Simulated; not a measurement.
**What do other settings change for random rock-salt alloy of NbC and TiC (64 atoms)?**

The cell holds 64 atoms: 28 Nb, 32 C and 4 Ti. Its edges and angles: a = 8.905 Å, b = 8.905 Å, c = 8.905 Å, α = 90.0°, β = 90.0°, γ = 90.0°. It derives from NbC (rock-salt) and TiC, repeated 2×2×2. Rock-salt NbC, 2 x 2 x 2 conventional cells, 4 of 32 Nb sites given to Ti at random (x = 0.125), lattice by Vegard's rule (a = 4.452 Å); not relaxed, displaced by a Gaussian of 0.02 Å.

Geometry: as in the input.

Reference run: Kohn-Sham DFT, PBE, PAW (set soft_2), plane waves, cutoff 420 eV, k-mesh 2×2×2, gaussian smearing of 0.05 eV.

```
r.m.s. force component                           : 0.3094 eV/Å
pressure                                         : 4.217 GPa
spacing of highest filled and lowest empty level : 0.017 eV
SCF cycles                                       : 7
time                                             : 83 s on 4 threads of Intel Xeon Platinum 8488C (Sapphire Rapids), shared host
```

Q: Estimate how much each variant changes the results, and its time and memory.
- support functions low
- support functions medium, spacing 0.411 Å (grid laid 0.371 Å)
- support functions medium, spacing 0.343 Å (grid laid 0.297 Å)

Differences are against the plane-wave reference (Kohn-Sham DFT, PBE, PAW (set soft_2), plane waves), whose r.m.s. force component is 0.309 eV/Å. Energies are set beside the reference only for runs with its functional, potentials and electron count. Times are for 4 threads of Intel Xeon Platinum 8488C (Sapphire Rapids), shared host. The reference's time includes the DOS, ELF, the stress and grids, which some other runs skip.

| run | Δ force, r.m.s. (meV/Å) | share of r.m.s. force (%) | Δ energy (meV/atom) | cycles | time | host memory (GiB) |
| --- | --- | --- | --- | --- | --- | --- |
| reference | - | - | - | 7 | 83 s | 5.1 |
| support functions low | 0.732 | 0.237 | -1.80 | 10 | 4.6 min | 3.0 |
| support functions medium, spacing 0.411 Å (grid laid 0.371 Å) | 123 | 39.7 | 21.0 | 13 | 2.7 min | 1.7 |
| support functions medium, spacing 0.343 Å (grid laid 0.297 Å) | 28.0 | 9.04 | -16.1 | 10 | 2.6 min | 2.0 |

Among numerical settings the force difference runs from 0.73 meV/Å (support functions low) to 123 meV/Å (support functions medium, spacing 0.411 Å (grid laid 0.371 Å)). At 64 atoms the run with support functions low takes roughly 3.3 times the time of plane waves (whose run also made extra analyses, so the like-for-like ratio is larger), in 10 SCF cycles against 7. Differences between support functions and plane waves include what basis error the plane-wave run still has. 

[Logs are printed without paths, hosts, clocks, repeated set-up lines and the standing remarks that a program may print on its own settings, such as how far it seeks lower states.]

[Hosts, paths, dates, database ids (printed as entryN), source tags and the programs' standing remarks are cut or masked in the printed files.]
